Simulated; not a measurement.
# 1T-PdSTe monolayer in a perpendicular field, part 2 of 4

What dipole does a perpendicular field induce in the 1T-PdSTe monolayer, and does the gap follow? A positive field points along +c.

Plane-wave DFT, PBE-D3(BJ), built-in PAW (the session's first sound run).

So far. Step 2 (Relaxing the slab): The lattice constant a goes from 3.790 to 3.743 Å.

**3. Single point, field 0**

A sawtooth potential applies the field, turning back in the middle of the vacuum. With the dipole correction the typed value is the field outside the slab. The induced dipole is small, so the SCF threshold is tight.

The cell differs from the one that the last finished run ended in (c 35.791 → 20.672 Å).

Input file input.yaml:

```yaml
crystal:
  lattice:
    - [3.7429091844, 0.0, 0.0]
    - [-1.8714545922, 3.2414544378, 0.0]
    - [0.0, 0.0, 20.6719460302]
  atoms:
    - { symbol: Te, position: [0.6666666667, 0.3333333333, 0.4353726537] }
    - { symbol: Pd, position: [0.0, 0.0, 0.5070486291] }
    - { symbol: S, position: [0.3333333333, 0.6666666667, 0.5646273463] }
kpoints:
  mp_grid: { grid: [12, 12, 1] }
  band_path:
    path: [[0, 0, 0], [0.5, 0, 0], [0.33333333, 0.33333333, 0], [0, 0, 0]]
    npoints: 16
hamiltonian:
  xc: pbe
  dispersion: d3bj
scf:
  occupations: { method: fermi_dirac, width: 0.02585 }
  convergence: { dr2_threshold: 1.0e-10 }
efield:
  axis: 3
  dipole_correction: true
  ramp_position: 0.97
  ramp_width: 0.06
  amplitude: 0
output:
  dos: { projected: true, e_range: [-6, 5] }
  bader: true
  write_potential: true
  write_density: true
  volumetric_format: npy
  elf: true
```

The run is started by

```console
$ dft run input.yaml --threads 4 --pin off --max-ram 6144MiB --backend cpu --events-out ev --progress --plain --runs-dir out
```

Numbers of over 12 decimals in the logs are rounded to 6 here.

The log of the run:

```text
[...]
Crystal: 3 atoms, lattice volume = 250.802 Å³
Basis set: ecut = 420 eV, 4929 PW (Γ)
Bands: 24, of which v1, the nominal top of the filled ones, is band 20 counted from 1 (19 counted from 0)
Symmetry: 6 space group operations
[...]
k-points: 19 of 144 (time reversal used)
[...]
SCF iter   1: F=—  HF=-14856.191121 eV  |F-HF|=—  |Δ(HF+E_count)|=         —  Δρ=2.27e-3  dr2=1.78e-2  ethr=1.77e-3  p=-0.104 e·Å  D=-7.49e-2 V/Å  ΔV_dip=1.55 eV  dr2_dipole=3.79e-5  V_vac-E_F(+/−)=5.98/4.43 eV  ⟨swp⟩=10.4  Hψ=2748  notcnv=0
efield: sawtooth ramp at fractional position 0.9700 (set: `efield.ramp_position`, or a place that a band, a saddle search or an elastic batch's reference lends), width 0.0600; the density the first Hamiltonian is built on has a dipole p = -0.104 e·Å; the dipole correction subtracts the counter field D = -7.49e-2 V/Å, which shifts the + side's vacuum level by +1.55 eV against the − side's; the planar-averaged density in the ramp window peaks in size at 8.6e-6 e/Å³
[...]
SCF iter   2: F=—  HF=-14856.192933 eV  |F-HF|=—  |Δ(HF+E_count)|=   1.81e-3  Δρ=2.01e-3  dr2=1.87e-2  ethr=4.44e-5  p=-0.102 e·Å  D=-7.36e-2 V/Å  ΔV_dip=1.52 eV  dr2_dipole=2.99e-4  V_vac-E_F(+/−)=5.99/4.47 eV  ⟨swp⟩=3.7  Hψ=1188  notcnv=0
[...]
SCF iter  12: F=-14856.190707 eV  HF=-14856.190707 eV  |F-HF|=3.09e-11  |Δ(HF+E_count)|=  2.36e-11  Δρ=1.26e-7  dr2=5.77e-11  ethr=1.00e-12  p=-0.101 e·Å  D=-7.28e-2 V/Å  ΔV_dip=1.51 eV  dr2_dipole=1.80e-12  V_vac-E_F(+/−)=5.92/4.41 eV  ⟨swp⟩=1.7  Hψ=1201  notcnv=0
SCF 1 converged in 12 iterations: F = -14856.190707 eV  dr2 = 5.77e-11
[...]
NSCF: frozen V_eff on 49 k-points
efield: sawtooth ramp at fractional position 0.9700 (kept from the solve that this one continues, or follows in the run), width 0.0600; the density the first Hamiltonian is built on has a dipole p = -0.101 e·Å; the dipole correction subtracts the counter field D = -7.28e-2 V/Å, which shifts the + side's vacuum level by +1.51 eV against the − side's; the planar-averaged density in the ramp window peaks in size at 4.4e-6 e/Å³
WARN: The output density's exchange-correlation potential varies sharply where the density is thin. Do not read a vacuum level from v_tot or v_xc, or from such a field of the output density. On a cell that repeats whose density bears no net charge and no dipole along the vacuum's axis use v_es (v_loc + v_h of the components); under efield.dipole_correction with no amplitude use v_es + v_field, which holds any externa [...]
SCF converged after 12 iterations
Free energy (F): -14856.190707 eV
[...]
Internal energy: -14856.190662 eV  (E = F + TS)
E sigma→0 (E₀):  -14856.190684 eV
Entropy (-TS):   -0.000045 eV (-0.015 meV/atom)
Fermi energy:    -0.938662 eV
Dipole field:    D = -0.072805 V/Å  (p = -0.100909 e·Å, saw-weighted, corrected)
Work function:   Φ+ = 5.9178 eV   Φ− = 4.4128 eV
Levels:          The Fermi level and band energies are counted from a zero that moves with the ramp; work functions are not
[...]
--- Band table (eV; the first three rows and the last of 19) ---
  k-point 0: bands = [... 16 lower, -3.0505, -1.7076, -1.0882, -1.0882, 1.1448, 1.1448, 2.8212, 3.9367]
  k-point 1: bands = [... 16 lower, -3.0760, -1.7184, -1.2641, -1.1413, 0.6701, 1.0403, 2.9498, 4.1274]
  k-point 2: bands = [... 16 lower, -3.2375, -1.9843, -1.3396, -1.3331, -0.1932, 0.8457, 3.2758, 4.5105]
  k-point 18: bands = [... 16 lower, -4.2821, -3.3428, -2.9289, -2.5784, -0.7930, 0.3462, 4.5312, 5.6548]
--- Bader charges: 3 sites ---
  site symbol  charge [e]  shift [e]
     0     Te      0.1794     0.0031
     1     Pd      0.1541     0.0086
     2      S     -0.3335     0.0055
  estimated error of the sums over rays = 4.2e-4 e
```

Run time: 8.1 s. Hardware: 4 threads of Intel Xeon 6975P-C (Granite Rapids), shared host; peak memory 0.73 GiB.

This step gave:

```
dipole along the normal            : -0.1009 e·Å
gap along the path                 : 0.2952 eV
smallest direct gap along the path : 0.8876 eV
step between the vacuum levels     : 1.505 eV
ionisation energy, upper face      : 6.067 eV
electron affinity, upper face      : 5.772 eV
ionisation energy, lower face      : 4.562 eV
gap, the smaller of path and mesh  : 0.2952 eV
```

Running mean over a fixed 2.7 Å (it still follows the layers) of the planar mean; the ramp of the sawtooth is left out. The electron's electrostatic potential energy less the Fermi level by z:

z (Å), electron's electrostatic potential energy less the Fermi level (eV) and a bar from the least value:
```
      3.0       4.41 ##########################
      3.5       4.41 ##########################
      4.0       4.41 ##########################
      4.5       4.41 ##########################
      5.0       4.41 ##########################
      5.5       4.39 ##########################
      6.0       4.32 ##########################
      6.5       4.06 ##########################
      7.0       3.12 #######################
      7.5       1.95 ####################
      8.0       1.00 ##################
      8.5      -0.76 ##############
      9.0      -2.95 #########
      9.5      -4.89 ####
     10.0      -5.75 ##
     10.5      -6.57 
     11.0      -6.28 #
     11.5      -4.30 #####
     12.0      -1.59 ############
     12.5       0.96 ##################
     13.0       3.13 #######################
     13.5       4.89 ############################
     14.0       5.69 #############################
     14.5       5.87 ##############################
     15.0       5.91 ##############################
     15.5       5.92 ##############################
     16.0       5.92 ##############################
     16.5       5.92 ##############################
     17.0       5.92 ##############################
     17.5       5.92 ##############################
```

The density of states has structure finer than the step of the table below, so its rows give means over 0.25 eV, whole bins alone (the curve runs from -6 to 2.13 eV). Peaks (eV: height): -5.310: 15.6, -4.980: 13.2, -4.100: 7.60, -3.710: 14.3, -3.630: 7.26, -2.030: 7.26, 1.310: 8.08.

The density of states by energy, zero at the Fermi level of the run, which the smearing sets inside the gap; means over each step:

```tsv
energy (eV)	density of states (states/eV a cell)
-5.75	1.38
-5.50	2.43
-5.25	4.29
-5.00	6.34
-4.75	3.65
-4.50	4.26
-4.25	0.856
-4.00	5.20
-3.75	5.65
-3.50	3.98
-3.25	1.65
-3.00	2.07
-2.75	4.41
-2.50	3.37
-2.25	1.87
-2.00	3.53
-1.75	1.78
-1.50	3.08
-1.25	2.93
-1.00	2.26
-0.75	1.83
-0.50	2.09
-0.25	1.23
0.00	8.8e-4
0.25	0.911
0.50	2.27
0.75	2.57
1.00	1.66
1.25	3.83
1.50	2.98
1.75	0.992
2.00	0.363
```

Projected DOS per atom over height of the atomic layer and energy from the Fermi level. Layers: Te Pd S from below.

Ten even steps from '0' (0.07 states/eV) to '9' (3.83 states/eV), each cell a mean:
```
000
201
422
101
212
000
002
102
102
213
111
322
231
161
020
091
163
120
251
193
341
100
```
Columns: height of the atomic layer (Å) from 9 to 11.7 (not evenly spaced); rows upwards: energy from the Fermi level (eV) from -5.96 to 2.14.

The electronic bands at the labelled points (eV, zero at the Fermi level of the run, which the smearing sets inside the gap):

```tsv
point	band 17	band 18	band 19	band 20	band 21	band 22	band 23	band 24
Γ	-2.11	-0.77	-0.15	-0.15	2.08	2.08	3.76	4.88
halfway	-2.57	-1.47	-0.78	-0.63	0.42	1.66	4.65	5.40
M	-3.10	-2.55	-1.99	-1.63	1.24	1.65	4.27	5.45
halfway	-3.09	-2.78	-2.00	-1.42	0.61	1.34	5.00	6.70
K	-3.34	-2.40	-1.99	-1.64	0.15	1.28	5.47	6.59
halfway	-2.69	-1.60	-1.43	-0.45	0.70	0.97	4.92	6.16
Γ	-2.11	-0.77	-0.15	-0.15	2.08	2.08	3.76	4.88
```

ELF in the ca plane at fractional y = 0.000, with atoms of Pd within 0.2 Å of it. It is the smooth field of the valence electrons, not physical close to the nuclei.

Values, 6 rows by 16 columns, each cell a mean:
```
0.00 0.00 0.00 0.00 0.00 0.01 0.08 0.22 0.44 0.42 0.13 0.02 0.00 0.00 0.00 0.00
0.00 0.00 0.00 0.00 0.01 0.11 0.39 0.47 0.30 0.28 0.36 0.13 0.01 0.00 0.00 0.00
0.00 0.00 0.00 0.00 0.03 0.28 0.65 0.52 0.31 0.42 0.66 0.35 0.04 0.00 0.00 0.00
0.00 0.00 0.00 0.00 0.02 0.23 0.60 0.53 0.31 0.38 0.61 0.29 0.03 0.00 0.00 0.00
0.00 0.00 0.00 0.00 0.01 0.06 0.26 0.38 0.34 0.30 0.24 0.07 0.01 0.00 0.00 0.00
0.00 0.00 0.00 0.00 0.00 0.01 0.05 0.20 0.45 0.44 0.12 0.01 0.00 0.00 0.00 0.00
```
Columns run along c (16.0 Å, from fractional 0.08 to 0.86 of the cell), rows up along a (3.7 Å). Atoms in or near the plane, at fractional coordinates: Pd at (0.51, 0.00).

Electrostatic potential energy in the ca plane at fractional y = 0.000, with atoms of Pd within 0.2 Å of it. With pseudopotentials it is smooth inside the atoms' cores, unlike the true potential.

Values in eV, 6 rows by 16 columns, each cell a mean:
```
  4   4   4   4   3   2  -6 -30 -15   3   5   5   5   5   4   4
  4   4   4   4   3   0  -3 -10  -2   3   5   5   5   5   4   4
  4   4   4   4   3  -4  -7   0  -1   1   4   5   5   5   4   4
  4   4   4   4   3  -3  -6   0  -1   2   4   5   5   5   4   4
  4   4   4   4   3   1  -3 -18  -5   3   5   5   5   5   4   4
  4   4   4   4   3   3  -8 -31 -17   3   5   5   5   5   4   4
```
Columns run along c (16.0 Å, from fractional 0.15 to 0.92 of the cell; values clipped at the 3rd and 97th percentile), rows up along a (3.7 Å). Atoms in or near the plane, at fractional coordinates: Pd at (0.51, 0.00).

Valence density in the ca plane at fractional y = 0.000, with atoms of Pd within 0.2 Å of it. It is the smooth field of the valence electrons, not physical close to the nuclei.

Ten steps, logarithmic in the rise over the least value, from '0' (0 e/Å³) to '9' (13 e/Å³), each cell a mean:
```
00000000000000001248998420000000000000000000
00000000000000011235775311000000000000000000
00000000000000112223333221000000000000000000
00000000000000122222222221100000000000000000
00000000000001123322112222100000000000000000
00000000000001122222112222100000000000000000
00000000000000122222222221100000000000000000
00000000000000011234554211000000000000000000
00000000000000001247887410000000000000000000
00000000000000001258998520000000000000000000
```
Columns run along c (16.0 Å, from fractional 0.15 to 0.92 of the cell), rows up along a (3.7 Å). Atoms in or near the plane, at fractional coordinates: Pd at (0.51, 0.00).

The gap is 0.30 eV, with the valence edge 6.07 eV and the conduction edge 5.77 eV under the upper vacuum level. Spin-orbit coupling, left out in this run, matters for the bands of elements this heavy.

**4. Atoms held, field 0.1 V/Å**

input.yaml: that of step 3 with these lines changed.

```diff
@@ -25,6 +25,4 @@
   ramp_width: 0.06
-  amplitude: 0
+  amplitude: 0.1
 output:
-  dos: { projected: true, e_range: [-6, 5] }
-  bader: true
   write_potential: true
@@ -32,2 +30 @@
   volumetric_format: npy
-  elf: true
```

The log of the run:

```text
[...]
Crystal: 3 atoms, lattice volume = 250.802 Å³
Basis set: ecut = 420 eV, 4929 PW (Γ)
Bands: 24, of which v1, the nominal top of the filled ones, is band 20 counted from 1 (19 counted from 0)
Symmetry: 6 space group operations
[...]
k-points: 19 of 144 (time reversal used)
[...]
--- Band table (eV; the first three rows and the last of 19) ---
  k-point 0: bands = [... 16 lower, -3.0770, -1.7174, -1.1037, -1.1037, 1.1265, 1.1265, 2.6044, 3.6671]
  k-point 1: bands = [... 16 lower, -3.1008, -1.7332, -1.2766, -1.1569, 0.6519, 1.0220, 2.7235, 3.8234]
  k-point 2: bands = [... 16 lower, -3.2584, -2.0056, -1.3554, -1.3441, -0.2110, 0.8275, 3.0388, 4.1790]
  k-point 18: bands = [... 16 lower, -4.2989, -3.3574, -2.9491, -2.5929, -0.8108, 0.3282, 4.4878, 5.5894]
[key lines of the parts left out:]
SCF converged after 13 iterations
Free energy (F): -14856.182322 eV
Fermi energy:    -0.955318 eV
Dipole field:    D = -0.048171 V/Å  (p = -0.066766 e·Å, saw-weighted, corrected)
```

Wall time 3.5 s (4 threads); peak memory 0.69 GiB.

The dipole is -0.0668 e·Å, 0.0341 e·Å from its value without field, and the gap 0.293 eV.

**5. Single point, field -0.1 V/Å**

input.yaml: that of step 4 with these lines changed.

```diff
@@ -25,3 +25,3 @@
   ramp_width: 0.06
-  amplitude: 0.1
+  amplitude: -0.1
 output:
```

The log of the run:

```text
[...]
Crystal: 3 atoms, lattice volume = 250.802 Å³
Basis set: ecut = 420 eV, 4929 PW (Γ)
Bands: 24, of which v1, the nominal top of the filled ones, is band 20 counted from 1 (19 counted from 0)
Symmetry: 6 space group operations
[...]
k-points: 19 of 144 (time reversal used)
[...]
--- Band table (eV; the first three rows and the last of 19) ---
  k-point 0: bands = [... 16 lower, -3.0253, -1.6992, -1.0739, -1.0739, 1.1619, 1.1619, 3.0025, 4.1323]
  k-point 1: bands = [... 16 lower, -3.0525, -1.7050, -1.2527, -1.1270, 0.6871, 1.0574, 3.1428, 4.3299]
  k-point 2: bands = [... 16 lower, -3.2179, -1.9642, -1.3251, -1.3235, -0.1767, 0.8626, 3.4828, 4.5929]
  k-point 18: bands = [... 16 lower, -4.2665, -3.3293, -2.9099, -2.5651, -0.7764, 0.3628, 4.5722, 5.7154]
[key lines of the parts left out:]
SCF converged after 13 iterations
Free energy (F): -14856.202502 eV
Fermi energy:    -0.923229 eV
Dipole field:    D = -0.097398 V/Å  (p = -0.134995 e·Å, saw-weighted, corrected)
```

It took 3.6 s on 4 threads; peak memory 0.69 GiB.

The dipole is -0.135 e·Å, -0.0341 e·Å from its value without field, and the gap 0.298 eV.

**6. Single point, field 0.2 V/Å**

input.yaml: that of step 5 with these lines changed.

```diff
@@ -25,3 +25,3 @@
   ramp_width: 0.06
-  amplitude: -0.1
+  amplitude: 0.2
 output:
```

The log of the run:

```text
[...]
Crystal: 3 atoms, lattice volume = 250.802 Å³
Basis set: ecut = 420 eV, 4929 PW (Γ)
Bands: 24, of which v1, the nominal top of the filled ones, is band 20 counted from 1 (19 counted from 0)
Symmetry: 6 space group operations
[...]
k-points: 19 of 144 (time reversal used)
[...]
--- Band table (eV; the first three rows and the last of 19) ---
  k-point 0: bands = [... 16 lower, -3.1048, -1.7285, -1.1205, -1.1205, 1.1069, 1.1069, 2.3445, 3.3500]
  k-point 1: bands = [... 16 lower, -3.1270, -1.7493, -1.2904, -1.1738, 0.6324, 1.0025, 2.4562, 3.4869]
  k-point 2: bands = [... 16 lower, -3.2807, -2.0283, -1.3725, -1.3563, -0.2300, 0.8082, 2.7640, 3.8237]
  k-point 18: bands = [... 16 lower, -4.3170, -3.3733, -2.9706, -2.6086, -0.8299, 0.3090, 4.4418, 5.5184]
[key lines of the parts left out:]
SCF converged after 14 iterations
Free energy (F): -14856.177356 eV
Fermi energy:    -0.973232 eV
Dipole field:    D = -0.023477 V/Å  (p = -0.032539 e·Å, saw-weighted, corrected)
```

The job ended after 4 s (4 threads; peak memory 0.69 GiB; 15 s of CPU time).

The dipole is -0.0325 e·Å, 0.0684 e·Å from its value without field, and the gap 0.291 eV.

**7. Single point, field -0.2 V/Å**

input.yaml: that of step 6 with these lines changed.

```diff
@@ -25,3 +25,3 @@
   ramp_width: 0.06
-  amplitude: 0.2
+  amplitude: -0.2
 output:
```

The log of the run:

```text
[...]
Crystal: 3 atoms, lattice volume = 250.802 Å³
Basis set: ecut = 420 eV, 4929 PW (Γ)
Bands: 24, of which v1, the nominal top of the filled ones, is band 20 counted from 1 (19 counted from 0)
Symmetry: 6 space group operations
[...]
k-points: 19 of 144 (time reversal used)
[...]
--- Band table (eV; the first three rows and the last of 19) ---
  k-point 0: bands = [... 16 lower, -3.0014, -1.6920, -1.0609, -1.0609, 1.1779, 1.1779, 3.1524, 3.9631]
  k-point 1: bands = [... 16 lower, -3.0303, -1.6929, -1.2426, -1.1139, 0.7029, 1.0733, 3.3064, 4.0638]
  k-point 2: bands = [... 16 lower, -3.1995, -1.9454, -1.3151, -1.3117, -0.1614, 0.8783, 3.6644, 4.3370]
  k-point 18: bands = [... 16 lower, -4.2522, -3.3170, -2.8921, -2.5531, -0.7609, 0.3783, 4.6108, 5.7716]
[key lines of the parts left out:]
SCF converged after 13 iterations
Free energy (F): -14856.217704 eV
Fermi energy:    -0.908987 eV
Dipole field:    D = -0.121961 V/Å  (p = -0.169040 e·Å, saw-weighted, corrected)
```

Elapsed: 3.7 s, on 4 threads; peak memory 0.69 GiB; 14 s of CPU time.

The dipole is -0.169 e·Å, -0.0681 e·Å from its value without field, and the gap 0.300 eV.

**8. Atoms held, field 0.35 V/Å**

input.yaml: that of step 7 with these lines changed.

```diff
@@ -25,4 +25,6 @@
   ramp_width: 0.06
-  amplitude: -0.2
+  amplitude: 0.35
 output:
+  dos: { projected: true, e_range: [-6, 5] }
+  bader: true
   write_potential: true
@@ -30 +32,2 @@
   volumetric_format: npy
+  elf: true
```

The log of the run:

```text
[...]
Crystal: 3 atoms, lattice volume = 250.802 Å³
Basis set: ecut = 420 eV, 4929 PW (Γ)
Bands: 24, of which v1, the nominal top of the filled ones, is band 20 counted from 1 (19 counted from 0)
Symmetry: 6 space group operations
[...]
k-points: 19 of 144 (time reversal used)
[...]
k-point 2: bands = [... 16 lower, -3.3167, -2.0649, -1.4006, -1.3774, -0.2612, 0.7767, 2.2799, 3.3538]
  k-point 18: bands = [... 16 lower, -4.3466, -3.3996, -3.0052, -2.6348, -0.8609, 0.2777, 4.3674, 5.3987]
--- Bader charges: 3 sites ---
  site symbol  charge [e]  shift [e]
     0     Te      0.1527     0.0031
     1     Pd      0.1566     0.0086
     2      S     -0.3093     0.0055
  estimated error of the sums over rays = 4.3e-4 e
[key lines of the parts left out:]
SCF converged after 13 iterations
Free energy (F): -14856.176338 eV
Fermi energy:    -1.002588 eV
Dipole field:    D = 0.013716 V/Å  (p = 0.019011 e·Å, saw-weighted, corrected)
```

Wall time 8.1 s (4 threads); peak memory 0.71 GiB.

The dipole is 0.0190 e·Å, 0.120 e·Å from its value without field, and the gap 0.287 eV.

[end of part 2 of 4]

[Logs are printed without paths, hosts, clocks, repeated set-up lines and the standing remarks that a program may print on its own settings, such as how far it seeks lower states.]

[Hosts, paths, dates, database ids (printed as entryN), source tags and the programs' standing remarks are cut or masked in the printed files.]

[Maps of the electrostatic potential energy from the program leave out the sawtooth potential of an applied field or a dipole correction, so their vacuum need not be flat; planar profiles and work functions include it.]

[The density of states shown here was stored with 400 of the rows of the run's finer table, so its peaks can read low, often by over a quarter, or be missed, and its means over a window can be off by a tenth or more.]
